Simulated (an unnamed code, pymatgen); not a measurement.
**From a powder pattern to the unit cell**

Radiation: neutrons of λ = 1.225 Å. One phase. Its formula is Ca3TlP.

Calculated pattern (pymatgen): kinematic powder neutron diffraction, constant wavelength, bound coherent scattering lengths of natural elements, Lorentz factor 1/(sin² θ cos θ), nuclear scattering alone, no thermal factor. Listed are lines of intensity 0.1 or more between 0° and 90°, the first 28.

```csv
2θ (°),d (Å),I
12.850,5.4735,0.5
18.211,3.8704,41.5
22.352,3.1601,69.0
25.865,2.7368,97.3
28.981,2.4478,0.4
31.817,2.2346,28.4
36.904,1.9352,100.0
39.231,1.8245,0.3
41.448,1.7309,17.5
43.572,1.6503,59.7
45.616,1.5801,45.7
47.590,1.5181,0.2
49.505,1.4629,25.8
53.181,1.3684,26.5
54.953,1.3275,0.3
56.688,1.2901,15.5
58.388,1.2557,36.7
60.058,1.2239,87.7
61.701,1.1944,0.2
63.319,1.1670,8.8
66.488,1.1173,75.6
68.044,1.0947,0.1
69.583,1.0734,23.0
71.107,1.0534,37.0
74.114,1.0164,0.3
75.601,0.9993,13.8
78.546,0.9676,30.6
80.006,0.9528,0.2
```

Q: What are the crystal system, the lattice parameters and the possible space groups?

Take 1/d² = (2 sin θ/λ)² for each line. The values are whole multiples N of one number, 0.033378 Å⁻², so the metric is cubic with N = h² + k² + l².

| 2θ (°) | 1/d² (Å⁻²) | N | hkl | a = d√N (Å) |
| --- | --- | --- | --- | --- |
| 12.850 | 0.03338 | 1 | 100 | 5.4735 |
| 18.211 | 0.06676 | 2 | 110 | 5.4736 |
| 22.352 | 0.10014 | 3 | 111 | 5.4734 |
| 25.865 | 0.13351 | 4 | 200 | 5.4736 |
| 28.981 | 0.16689 | 5 | 210 | 5.4736 |
| 31.817 | 0.20027 | 6 | 211 | 5.4736 |
| 36.904 | 0.26703 | 8 | 220 | 5.4735 |
| 39.231 | 0.30040 | 9 | 221, 300 | 5.4735 |
| 41.448 | 0.33379 | 10 | 310 | 5.4735 |
| 43.572 | 0.36717 | 11 | 311 | 5.4735 |
| 45.616 | 0.40055 | 12 | 222 | 5.4735 |
| 47.590 | 0.43391 | 13 | 320 | 5.4736 |
| 49.505 | 0.46730 | 14 | 321 | 5.4735 |
| 53.181 | 0.53406 | 16 | 400 | 5.4735 |
| 54.953 | 0.56743 | 17 | 410, 322 | 5.4735 |
| 56.688 | 0.60082 | 18 | 411, 330 | 5.4735 |
| 58.388 | 0.63418 | 19 | 331 | 5.4736 |
| 60.058 | 0.66756 | 20 | 420 | 5.4736 |
| 61.701 | 0.70094 | 21 | 421 | 5.4735 |
| 63.319 | 0.73433 | 22 | 332 | 5.4735 |
| 66.488 | 0.80108 | 24 | 422 | 5.4735 |
| 68.044 | 0.83446 | 25 | 430, 500 | 5.4735 |
| 69.583 | 0.86784 | 26 | 431, 510 | 5.4735 |
| 71.107 | 0.90122 | 27 | 511, 333 | 5.4735 |
| 74.114 | 0.96796 | 29 | 432, 520 | 5.4736 |
| 75.601 | 1.00135 | 30 | 521 | 5.4735 |
| 78.546 | 1.06811 | 32 | 440 | 5.4735 |
| 80.006 | 1.10148 | 33 | 522, 441 | 5.4735 |

Cell: a = 5.4735 Å; volume 164.0 Å³.

In the true structure no condition holds for general hkl: the lattice is primitive. The space group sets no further condition on zones or rows. Absences alone leave P23, Pm-3, P432, P-43m and Pm-3m; intensities must choose among them.

In the model, 1 formula unit of Ca3TlP fills the cell, 32.8 Å³ a site, density 3.60 g/cm³.

The structure behind the pattern is Ca3TlP in Pm-3m (no. 221):

```csv
site,atom,x,y,z
1a,Tl,0,0,0
3c,Ca,0,1/2,1/2
1b,P,1/2,1/2,1/2
```

A made-up structure: cell and coordinates come from a r2SCAN relaxation of a made-up starting structure.

Wall times of the underlying runs (Ca3TlP), all on 4 threads of Arm Neoverse V1, shared host:

| program | run | level | atoms | k-mesh | cutoff | wall time |
| --- | --- | --- | --- | --- | --- | --- |
| pymatgen | neutron powder pattern | – | – | – | – | 1.3 s |
| unnamed code | cell relaxation | r2SCAN | 5 | 5×5×5 | 500 eV | 11 s |

[Logs are printed without paths, hosts, clocks, repeated set-up lines and the standing remarks that a program may print on its own settings, such as how far it seeks lower states.]

[A formula made up here can match a known compound.]
